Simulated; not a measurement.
# A single-molecule junction: diphenyl ether with thiolate ends, between Au (111) faces with adatoms

Aim: how well does this molecule conduct, and through which levels?

Program: an electronic-structure code. Level of theory: DFT PBE, plane waves, PAW; relaxation of a junction, electrodes held but for their tips, in the first sound run; inputs show where later runs differ. Results are calculated unless marked as measured.

## Step 1: Set-up

The cell holds 70 atoms: 47 Au, 2 S, 12 C, 1 O and 8 H. Its edges and angles: a = 8.825 Å, b = 8.825 Å, c = 27.174 Å, α = 90.0°, β = 90.0°, γ = 60.0°. Electrodes: Au (111) 3x3 face with an adatom; the apex atoms were set 13.099 Å apart; the free molecule is Sc1ccc(Oc2ccc(S)cc2)cc1. Regions: lower lead, 28 atoms (28 Au); bridge, 23 atoms (2 S, 12 C, 1 O and 8 H); upper lead, 19 atoms (19 Au). The structure is stacked along c, and the current runs across the ab planes.

## Step 2: Relaxing the junction

The bridge and the electrodes' tips relax, while 45 atoms stay at the lead's spacing, so that the ends still repeat as a lead.

File input.yaml:

```yaml
crystal:
  lattice:
    - [8.8246926292, 0.0, 0.0]
    - [4.4123463146, 7.6424079975, 0.0]
    - [0.0, 0.0, 27.1739130498]
  atoms:
    - { symbol: Au, position: [0.833333333, 0.833333333, 0.0] }
    - { symbol: Au, position: [0.833333333, 0.166666667, 0.0] }
    - { symbol: Au, position: [0.833333333, 0.5, 0.0] }
    - { symbol: Au, position: [0.166666667, 0.833333333, 0.0] }
    - { symbol: Au, position: [0.166666667, 0.166666667, 0.0] }
    - { symbol: Au, position: [0.166666667, 0.5, 0.0] }
    - { symbol: Au, position: [0.5, 0.833333333, 0.0] }
    - { symbol: Au, position: [0.5, 0.166666667, 0.0] }
    - { symbol: Au, position: [0.5, 0.5, 0.0] }
    - { symbol: Au, position: [0.944444444, 0.944444444, 0.088385398] }
    - { symbol: Au, position: [0.944444444, 0.277777778, 0.088385398] }
    - { symbol: Au, position: [0.944444444, 0.611111111, 0.088385398] }
    - { symbol: Au, position: [0.277777778, 0.944444444, 0.088385398] }
    - { symbol: Au, position: [0.277777778, 0.277777778, 0.088385398] }
    - { symbol: Au, position: [0.277777778, 0.611111111, 0.088385398] }
    - { symbol: Au, position: [0.611111111, 0.944444444, 0.088385398] }
    - { symbol: Au, position: [0.611111111, 0.277777778, 0.088385398] }
    - { symbol: Au, position: [0.611111111, 0.611111111, 0.088385398] }
    - { symbol: Au, position: [0.055555556, 0.055555556, 0.176770796] }
    - { symbol: Au, position: [0.055555556, 0.388888889, 0.176770796] }
    - { symbol: Au, position: [0.055555556, 0.722222222, 0.176770796] }
    - { symbol: Au, position: [0.388888889, 0.055555556, 0.176770796] }
    - { symbol: Au, position: [0.388888889, 0.388888889, 0.176770796] }
    - { symbol: Au, position: [0.388888889, 0.722222222, 0.176770796] }
    - { symbol: Au, position: [0.722222222, 0.055555556, 0.176770796] }
    - { symbol: Au, position: [0.722222222, 0.388888889, 0.176770796] }
    - { symbol: Au, position: [0.722222222, 0.722222222, 0.176770796] }
    - { symbol: Au, position: [0.5, 0.5, 0.258969216] }
    - { symbol: S, position: [0.729155057, 0.466856812, 0.308685666] }
    - { symbol: C, position: [0.62775182, 0.475569918, 0.366013546] }
    - { symbol: C, position: [0.728144872, 0.367995491, 0.404783186] }
    - { symbol: C, position: [0.65022798, 0.374197326, 0.450072457] }
    - { symbol: C, position: [0.471790464, 0.490392291, 0.456823773] }
    - { symbol: C, position: [0.370566113, 0.596426086, 0.418102793] }
    - { symbol: C, position: [0.448690876, 0.589972632, 0.3728401] }
    - { symbol: O, position: [0.385936275, 0.500006237, 0.499999951] }
    - { symbol: C, position: [0.46217683, 0.509619263, 0.543176203] }
    - { symbol: C, position: [0.524420446, 0.625813359, 0.549927576] }
    - { symbol: C, position: [0.596135501, 0.632014698, 0.595216887] }
    - { symbol: C, position: [0.603315809, 0.524440706, 0.633986521] }
    - { symbol: C, position: [0.538657222, 0.410038257, 0.627159835] }
    - { symbol: C, position: [0.466985926, 0.403585248, 0.581897087] }
    - { symbol: S, position: [0.696005576, 0.533153868, 0.691314468] }
    - { symbol: H, position: [0.867479465, 0.277968486, 0.4000153] }
    - { symbol: H, position: [0.729357252, 0.287924236, 0.479625592] }
    - { symbol: H, position: [0.23119505, 0.684737741, 0.423231589] }
    - { symbol: H, position: [0.3683947, 0.675058805, 0.343221539] }
    - { symbol: H, position: [0.517277469, 0.712086014, 0.520374412] }
    - { symbol: H, position: [0.645444669, 0.72204033, 0.599984765] }
    - { symbol: H, position: [0.543446731, 0.324952092, 0.656778344] }
    - { symbol: H, position: [0.415925995, 0.315274044, 0.576768224] }
    - { symbol: Au, position: [0.5, 0.5, 0.741030784] }
    - { symbol: Au, position: [0.277777778, 0.277777778, 0.823229204] }
    - { symbol: Au, position: [0.277777778, 0.611111111, 0.823229204] }
    - { symbol: Au, position: [0.277777778, 0.944444444, 0.823229204] }
    - { symbol: Au, position: [0.611111111, 0.277777778, 0.823229204] }
    - { symbol: Au, position: [0.611111111, 0.611111111, 0.823229204] }
    - { symbol: Au, position: [0.611111111, 0.944444444, 0.823229204] }
    - { symbol: Au, position: [0.944444444, 0.277777778, 0.823229204] }
    - { symbol: Au, position: [0.944444444, 0.611111111, 0.823229204] }
    - { symbol: Au, position: [0.944444444, 0.944444444, 0.823229204] }
    - { symbol: Au, position: [0.388888889, 0.388888889, 0.911614602] }
    - { symbol: Au, position: [0.388888889, 0.722222222, 0.911614602] }
    - { symbol: Au, position: [0.388888889, 0.055555556, 0.911614602] }
    - { symbol: Au, position: [0.722222222, 0.388888889, 0.911614602] }
    - { symbol: Au, position: [0.722222222, 0.722222222, 0.911614602] }
    - { symbol: Au, position: [0.722222222, 0.055555556, 0.911614602] }
    - { symbol: Au, position: [0.055555556, 0.388888889, 0.911614602] }
    - { symbol: Au, position: [0.055555556, 0.722222222, 0.911614602] }
    - { symbol: Au, position: [0.055555556, 0.055555556, 0.911614602] }
kpoints:
  mp_grid: { grid: [2, 2, 1] }
scf:
  occupations: { method: fermi_dirac, width: 0.1 }
hamiltonian:
  xc: pbe
relax:
  constraints:
    - { sites: [0, 1, 2, 3, 4, 5, 6, 7, 8, 9, 10, 11, 12, 13, 14, 15, 16, 17, 18, 19, 20, 21, 22, 23, 24, 25, 26, 52, 53, 54, 55, 56, 57, 58, 59, 60, 61, 62, 63, 64, 65, 66, 67, 68, 69] }
  f_tol: 0.05
  max_steps: 35
```

Command:

```bash
$ dft run input.yaml --threads 4 --pin off --max-ram 16384MiB --backend cpu --events-out ev --progress --plain --runs-dir out
```

Numbers of over 12 decimals in the logs are rounded to 6 here.

The log of the run:

```text
Warning: the atoms were moved onto the symmetric positions of the space group found under crystal.symmetry.tolerance 1.0e-5 (fractional; no operation is sought that the atoms, as they stand in a round, miss by more than twice it, and no atom is moved by as much as it), and the run uses the moved positions. Before a round's move an operation carried an atom to 6.83e-5 Å from where it should land, the largest such dist [...]
Engine: dft, x86_64-unknown-linux-gnu
Pseudopotentials: kind: paw
Pseudopotential: Au, paw, valence charge 19, recommended cutoff 420 eV (normal), Au.paw
Pseudopotential: S, paw, valence charge 6, recommended cutoff 420 eV (normal), S.paw
Pseudopotential: C, paw, valence charge 4, recommended cutoff 420 eV (normal), C.paw
Pseudopotential: O, paw, valence charge 6, recommended cutoff 420 eV (normal), O.paw
Pseudopotential: H, paw, valence charge 1, recommended cutoff 420 eV (normal), H.paw
Functional definition: PBE
  parameter kappa = 0.804
  parameter beta = 0.066725
  exchange = pbe_x(kappa = kappa, mu = beta*pi^2/3)
  correlation = pbe_c(beta = beta)
Crystal: 70 atoms, lattice volume = 1832.660 Å³
Basis set: ecut = 420 eV, 35797 PW (Γ), exchange–correlation on 120×120×384 points (8 copies of the dense FFT grid, shifted against one another)
Bands: 581, of which v1, the nominal top of the filled ones, is band 484 counted from 1 (483 counted from 0)
Symmetry: 2 space group operations
Space group: C2 (ITA 5), of the structure as read, at distance tolerance 1.2e-4 Å
k-points: 3 of 4
Non-local potential: Au, projectors of the file, l = 0: 3, l = 1: 2, l = 2: 2, l = 3: 1
Non-local potential: S, projectors of the file, l = 0: 2, l = 1: 2, l = 2: 2
Non-local potential: C, projectors of the file, l = 0: 2, l = 1: 2, l = 2: 1
Non-local potential: O, projectors of the file, l = 0: 2, l = 1: 2, l = 2: 1
Non-local potential: H, projectors of the file, l = 0: 2, l = 1: 1
PAW form: soft (Blöchl's): semilocal exchange-correlation on the pseudo side does not see the compensation charge
PAW one-centre angular grid: Au, 590 points (default); XC on 64 Gauss nodes
PAW one-centre angular grid: S, 110 points (default); XC on 64 Gauss nodes
PAW one-centre angular grid: C, 110 points (default); XC on 64 Gauss nodes
PAW one-centre angular grid: O, 110 points (default); XC on 64 Gauss nodes
PAW one-centre angular grid: H, 110 points (default); XC on 64 Gauss nodes
Initial density: superposition of atomic densities (neutral atoms: chi_scale 0, normalization atom), corrected by the library's trained network
Initial wavefunctions: pseudopotential atomic-orbital guess
Functional: x = pbe(κ = 0.804, μ = 0.219515), c = pbe(β = 0.066725)
SCF iter   1: F=—  HF=-623518.282483 eV  |F-HF|=—  |Δ(HF+E_count)|=         —  Δρ=4.62e-3  dr2=6.67e0  ethr=1.77e-3  ⟨swp⟩=6.0  Hψ=6632  notcnv=0  defer=68
preconditioner: auto → LDOS  [metal: Δε(μ)=0.065 eV  Ē_g=8.953 eV  σ=0.100 eV  W_gap=0.16  n_scr=434 (ndim 8)  ℏωp=21.1 eV  f_vac=0.404  D(μ)=33.53/eV (n_scr^D=200)  β→1.0]
SCF iter   2: F=—  HF=-623518.299029 eV  |F-HF|=—  |Δ(HF+E_count)|=   1.65e-2  Δρ=7.57e-3  dr2=8.44e0  ethr=6.89e-4  ⟨swp⟩=2.0  Hψ=2880  notcnv=0  defer=193
SCF iter   3: F=—  HF=-623517.949143 eV  |F-HF|=—  |Δ(HF+E_count)|=   3.50e-1  Δρ=1.74e-3  dr2=1.63e-1  ethr=6.89e-4  ⟨swp⟩=1.3  Hψ=2008  notcnv=0  defer=189
SCF iter   4: F=—  HF=-623517.936483 eV  |F-HF|=—  |Δ(HF+E_count)|=   1.27e-2  Δρ=8.51e-4  dr2=6.95e-2  ethr=1.69e-5  ⟨swp⟩=2.0  Hψ=2424  notcnv=0  defer=189
SCF iter   5: F=—  HF=-623517.935797 eV  |F-HF|=—  |Δ(HF+E_count)|=   6.86e-4  Δρ=8.59e-4  dr2=1.43e-1  ethr=7.19e-6  ⟨swp⟩=2.0  Hψ=2389  notcnv=0  defer=189
SCF iter   6: F=—  HF=-623517.928398 eV  |F-HF|=—  |Δ(HF+E_count)|=   7.40e-3  Δρ=2.54e-4  dr2=8.79e-3  ethr=7.19e-6  ⟨swp⟩=2.0  Hψ=2320  notcnv=0  defer=189
SCF iter   7: F=—  HF=-623517.930804 eV  |F-HF|=—  |Δ(HF+E_count)|=   2.41e-3  Δρ=9.45e-5  dr2=3.88e-4  ethr=9.09e-7  ⟨swp⟩=1.0  Hψ=2007  notcnv=0  defer=189
SCF iter   8: F=—  HF=-623517.930788 eV  |F-HF|=—  |Δ(HF+E_count)|=   1.53e-5  Δρ=7.76e-5  dr2=5.80e-4  ethr=4.01e-8  ⟨swp⟩=2.3  Hψ=2436  notcnv=0  defer=189
SCF iter   9: F=—  HF=-623517.930752 eV  |F-HF|=—  |Δ(HF+E_count)|=   3.60e-5  Δρ=3.43e-5  dr2=1.61e-4  ethr=4.01e-8  ⟨swp⟩=2.0  Hψ=2417  notcnv=0  defer=189
SCF iter  10: F=-623517.930733 eV  HF=-623517.930739 eV  |F-HF|=6.83e-6  |Δ(HF+E_count)|=   1.30e-5  Δρ=9.04e-6  dr2=7.43e-6  ethr=6.46e-9  ⟨swp⟩=2.0  Hψ=4995  notcnv=0
SCF 1 converged in 10 iterations: F = -623517.930733 eV  dr2 = 7.43e-6
  greatest PAW one-centre occupation: 1.000 electrons in one spin orbital (limit 2), on the Au atom at site 53 (counted from 0), in its partial waves of l = 0
relax step   1: F+E_penalty+E_count = -623517.93073252 eV  Δ(F+E_penalty+E_count) = +0.000e0 eV  max|allowed force component| = 8.675e-1 eV/Å  Δτ_max = 0.0000 Å  (10 SCF iters, dr2 threshold 6.25e-5 eV, accepted)
Initial density: handed on by an earlier stage of this run
Initial wavefunctions: those handed on with the density
iter 1 solved again at ethr=3.19e-5 eV; its pass at ethr=3.10e-3 eV (dr2=3.08e-1 eV) is discarded
SCF iter   1: F=—  HF=-623518.107309 eV  |F-HF|=—  |Δ(HF+E_count)|=         —  Δρ=4.56e-3  dr2=2.64e-1  ethr=3.19e-5  ⟨swp⟩=2.0  Hψ=7419  notcnv=0  defer=112
preconditioner: auto → LDOS  [metal: Δε(μ)=0.024 eV  Ē_g=9.099 eV  σ=0.100 eV  W_gap=0.06  n_scr=434 (ndim 8)  ℏωp=21.1 eV  f_vac=0.406  D(μ)=32.68/eV (n_scr^D=188)  β→1.0]
SCF iter   2: F=—  HF=-623518.078173 eV  |F-HF|=—  |Δ(HF+E_count)|=   2.91e-2  Δρ=1.84e-3  dr2=1.03e-1  ethr=2.73e-5  ⟨swp⟩=2.7  Hψ=2958  notcnv=0  defer=112
SCF iter   3: F=—  HF=-623518.049988 eV  |F-HF|=—  |Δ(HF+E_count)|=   2.82e-2  Δρ=5.94e-4  dr2=1.13e-2  ethr=1.07e-5  ⟨swp⟩=2.0  Hψ=2859  notcnv=0  defer=112
SCF iter   4: F=—  HF=-623518.051006 eV  |F-HF|=—  |Δ(HF+E_count)|=   1.02e-3  Δρ=1.69e-4  dr2=9.74e-4  ethr=1.17e-6  ⟨swp⟩=2.0  Hψ=2757  notcnv=0  defer=133
SCF iter   5: F=—  HF=-623518.050841 eV  |F-HF|=—  |Δ(HF+E_count)|=   1.65e-4  Δρ=5.10e-5  dr2=1.44e-4  ethr=1.01e-7  ⟨swp⟩=2.0  Hψ=2617  notcnv=0  defer=133
SCF iter   6: F=-623518.050816 eV  HF=-623518.050827 eV  |F-HF|=1.01e-5  |Δ(HF+E_count)|=   1.48e-5  Δρ=2.01e-5  dr2=1.34e-5  ethr=4.86e-9  ⟨swp⟩=3.0  Hψ=6377  notcnv=0
SCF 2 converged in 6 iterations: F = -623518.050816 eV  dr2 = 1.34e-5
relax step   2: F+E_penalty+E_count = -623518.05081647 eV  Δ(F+E_penalty+E_count) = -1.201e-1 eV  max|allowed force component| = 8.535e-1 eV/Å  Δτ_max = 0.1913 Å  (6 SCF iters, dr2 threshold 4.70e-5 eV, accepted)
[...]
Σ components = -623518.548910   (vs F -623518.548910, Δ=0.00e0)
--- Forces (eV/Å), atoms counted from 1 ---
  atom   1  Au     0.00373480    -0.01283025    -0.01069929
  atom   2  Au     0.00925177    -0.00268605     0.00047961
  atom   3  Au     0.00975595     0.00000000     0.00000000
  atom   4  Au    -0.01086142     0.00602475     0.00244756
  atom   5  Au     0.00373480     0.01283025     0.01069929
  atom   6  Au    -0.01601126     0.00000000     0.00000000
  atom   7  Au     0.00925177     0.00268605    -0.00047961
  atom   8  Au    -0.01086142    -0.00602475    -0.00244756
  atom   9  Au     0.01014838     0.00000000     0.00000000
  atom  10  Au    -0.00442677    -0.00903809    -0.23349588
  atom  11  Au    -0.05912436     0.02109817    -0.17807959
  atom  12  Au    -0.00187890     0.02781634    -0.21792992
  atom  13  Au     0.00202307    -0.06590021    -0.17663514
  atom  14  Au     0.07651704     0.02805636    -0.15648715
  atom  15  Au     0.00205710    -0.00180503    -0.34336718
  atom  16  Au     0.00009514    -0.00721072    -0.22543281
  atom  17  Au    -0.01070645     0.00556030    -0.30931576
  atom  18  Au    -0.00074070     0.01090502    -0.31836769
  atom  19  Au    -0.00798315     0.02077408     0.09994830
  atom  20  Au    -0.01945981    -0.00513545     0.11304498
  atom  21  Au    -0.05778347     0.03597136     0.16922833
  atom  22  Au     0.00179961     0.00453116     0.06821890
  atom  23  Au    -0.30034444    -0.09136793     0.09656052
  atom  24  Au    -0.05788663     0.25477140     0.25628314
  atom  25  Au     0.00718183    -0.12644626     0.10175001
  atom  26  Au     0.33908009    -0.17197489     0.01779760
  atom  27  Au     0.08724256     0.04631598     0.13525683
  atom  28  Au    -0.00331117     0.00613585    -0.00646586
  atom  29  S      0.00876702    -0.00878034     0.01102900
  atom  30  C      0.00059475     0.00755637    -0.00429337
  atom  31  C     -0.00102541    -0.00001256    -0.00234770
  atom  32  C     -0.00130364    -0.00167705    -0.00083740
  atom  33  C     -0.00702081     0.00795161     0.00672940
  atom  34  C     -0.00005442    -0.00324894     0.00280111
  atom  35  C     -0.00279396    -0.00658264    -0.00399909
  atom  36  O      0.00904904     0.00000000     0.00000000
  atom  37  C     -0.00702081    -0.00795161    -0.00672940
  atom  38  C     -0.00130364     0.00167705     0.00083740
  atom  39  C     -0.00102541     0.00001256     0.00234770
  atom  40  C      0.00059475    -0.00755637     0.00429337
[...]
atom  59  Au     0.08724256    -0.04631598    -0.13525683
  atom  60  Au    -0.01945981     0.00513545    -0.11304498
  atom  61  Au     0.00179961    -0.00453116    -0.06821890
  atom  62  Au     0.00205710     0.00180503     0.34336718
  atom  63  Au    -0.01070645    -0.00556030     0.30931576
  atom  64  Au    -0.00442677     0.00903809     0.23349588
  atom  65  Au    -0.00074070    -0.01090502     0.31836769
  atom  66  Au    -0.05912436    -0.02109817     0.17807959
  atom  67  Au     0.00202307     0.06590021     0.17663514
  atom  68  Au    -0.00187890    -0.02781634     0.21792992
  atom  69  Au     0.07651704    -0.02805636     0.15648715
  atom  70  Au     0.00009514     0.00721072     0.22543281
  max |Σ_I F_I| component: 9.97e-5 eV/Å
--- Relaxed structure (21 steps of the walk, 20 accepted, 0 SCFs on fresh bases) ---
  F+E_penalty+E_count = -623518.54890958 eV   max|allowed force component| = 1.103e-2 eV/Å
  atoms:
    - { symbol: Au, position: [0.833333, 0.833333, -1.9032394814211616e-17] }
    - { symbol: Au, position: [0.833333, 0.166667, -1.9032394814211616e-17] }
    - { symbol: Au, position: [0.833333, 0.5, -1.9032394814211616e-17] }
    - { symbol: Au, position: [0.166667, 0.833333, -1.9032394814211616e-17] }
    - { symbol: Au, position: [0.166667, 0.166667, -1.9032394814211616e-17] }
    - { symbol: Au, position: [0.166667, 0.5, -1.9032394814211616e-17] }
    - { symbol: Au, position: [0.500000, 0.833333, -1.9032394814211616e-17] }
    - { symbol: Au, position: [0.5, 0.166667, -1.9032394814211616e-17] }
    - { symbol: Au, position: [0.5, 0.5, -1.9032394814211616e-17] }
    - { symbol: Au, position: [0.944444, 0.944444, 0.088385] }
    - { symbol: Au, position: [0.944444, 0.277778, 0.088385] }
    - { symbol: Au, position: [0.944444, 0.611111, 0.088385] }
    - { symbol: Au, position: [0.277778, 0.944444, 0.088385] }
    - { symbol: Au, position: [0.277777778, 0.277778, 0.088385] }
    - { symbol: Au, position: [0.277777778, 0.611111, 0.088385] }
    - { symbol: Au, position: [0.611111, 0.944444, 0.088385] }
    - { symbol: Au, position: [0.611111111, 0.277778, 0.088385] }
    - { symbol: Au, position: [0.611111111, 0.611111, 0.088385] }
    - { symbol: Au, position: [0.055556, 0.055556, 0.176771] }
    - { symbol: Au, position: [0.055556, 0.388888889, 0.176771] }
    - { symbol: Au, position: [0.055556, 0.722222, 0.176771] }
    - { symbol: Au, position: [0.388889, 0.055556, 0.176771] }
    - { symbol: Au, position: [0.388889, 0.388888889, 0.176771] }
    - { symbol: Au, position: [0.388889, 0.722222, 0.176771] }
    - { symbol: Au, position: [0.722222, 0.055556, 0.176771] }
    - { symbol: Au, position: [0.722222, 0.388888889, 0.176771] }
    - { symbol: Au, position: [0.722222, 0.722222, 0.176771] }
    - { symbol: Au, position: [0.493584, 0.503489, 0.256526] }
    - { symbol: S, position: [0.629425, 0.383308, 0.329388] }
    - { symbol: C, position: [0.481154, 0.411122, 0.375989] }
    - { symbol: C, position: [0.555717, 0.323470, 0.420630] }
    - { symbol: C, position: [0.451935, 0.350499, 0.461564] }
    - { symbol: C, position: [0.270817, 0.464339, 0.458518] }
    - { symbol: C, position: [0.192908, 0.543507, 0.413862] }
    - { symbol: C, position: [0.297914, 0.517667, 0.372941] }
    - { symbol: O, position: [0.166796, 0.5, 0.5] }
    - { symbol: C, position: [0.235156, 0.535661, 0.541482] }
    - { symbol: C, position: [0.302434, 0.649501, 0.538436] }
    - { symbol: C, position: [0.379187, 0.676530, 0.579370] }
    - { symbol: C, position: [0.392276, 0.588878, 0.624011] }
    - { symbol: C, position: [0.315581, 0.482333, 0.627059] }
    - { symbol: C, position: [0.236415, 0.456493, 0.586138] }
    - { symbol: S, position: [0.512733, 0.616692, 0.670612] }
    - { symbol: H, position: [0.696770, 0.236009, 0.422897] }
    - { symbol: H, position: [0.510254, 0.285971, 0.496302] }
    - { symbol: H, position: [0.051532, 0.629149, 0.411969] }
    - { symbol: H, position: [0.238695, 0.583604, 0.338390] }
    - { symbol: H, position: [0.296225, 0.714029, 0.503698] }
    - { symbol: H, position: [0.432779, 0.763991, 0.577103] }
    - { symbol: H, position: [0.322299, 0.416396, 0.661610] }
    - { symbol: H, position: [0.180681, 0.370851, 0.588031] }
    - { symbol: Au, position: [0.497073, 0.496511, 0.743474] }
    - { symbol: Au, position: [0.277777778, 0.277778, 0.823229204] }
    - { symbol: Au, position: [0.277777778, 0.611111, 0.823229204] }
    - { symbol: Au, position: [0.277778, 0.944444, 0.823229204] }
    - { symbol: Au, position: [0.611111111, 0.277778, 0.823229204] }
    - { symbol: Au, position: [0.611111111, 0.611111, 0.823229204] }
    - { symbol: Au, position: [0.611111, 0.944444, 0.823229204] }
    - { symbol: Au, position: [0.944444, 0.277778, 0.823229204] }
    - { symbol: Au, position: [0.944444, 0.611111, 0.823229204] }
    - { symbol: Au, position: [0.944444, 0.944444, 0.823229204] }
    - { symbol: Au, position: [0.388889, 0.388888889, 0.911614602] }
    - { symbol: Au, position: [0.388889, 0.722222, 0.911614602] }
    - { symbol: Au, position: [0.388889, 0.055556, 0.911614602] }
    - { symbol: Au, position: [0.722222, 0.388888889, 0.911614602] }
    - { symbol: Au, position: [0.722222, 0.722222, 0.911614602] }
    - { symbol: Au, position: [0.722222, 0.055556, 0.911614602] }
    - { symbol: Au, position: [0.055556, 0.388888889, 0.911614602] }
    - { symbol: Au, position: [0.055556, 0.722222, 0.911614602] }
    - { symbol: Au, position: [0.055556, 0.055556, 0.911614602] }
[key lines of the parts left out:]
SCF converged after 8 iterations
Free energy (F): -623518.548910 eV
Fermi energy:    7.165104 eV
```

Elapsed: 26 min, on 4 threads of Intel Xeon Platinum 8259CL at 2.50GHz (Skylake/Cascade Lake), shared host; peak memory 11 GiB.

This run has no spin polarisation although its electron count is odd.

[end of part 1 of 3]

[Logs are printed without paths, hosts, clocks, repeated set-up lines and the standing remarks that a program may print on its own settings, such as how far it seeks lower states.]

[Hosts, paths, dates, database ids (printed as entryN), source tags and the programs' standing remarks are cut or masked in the printed files.]
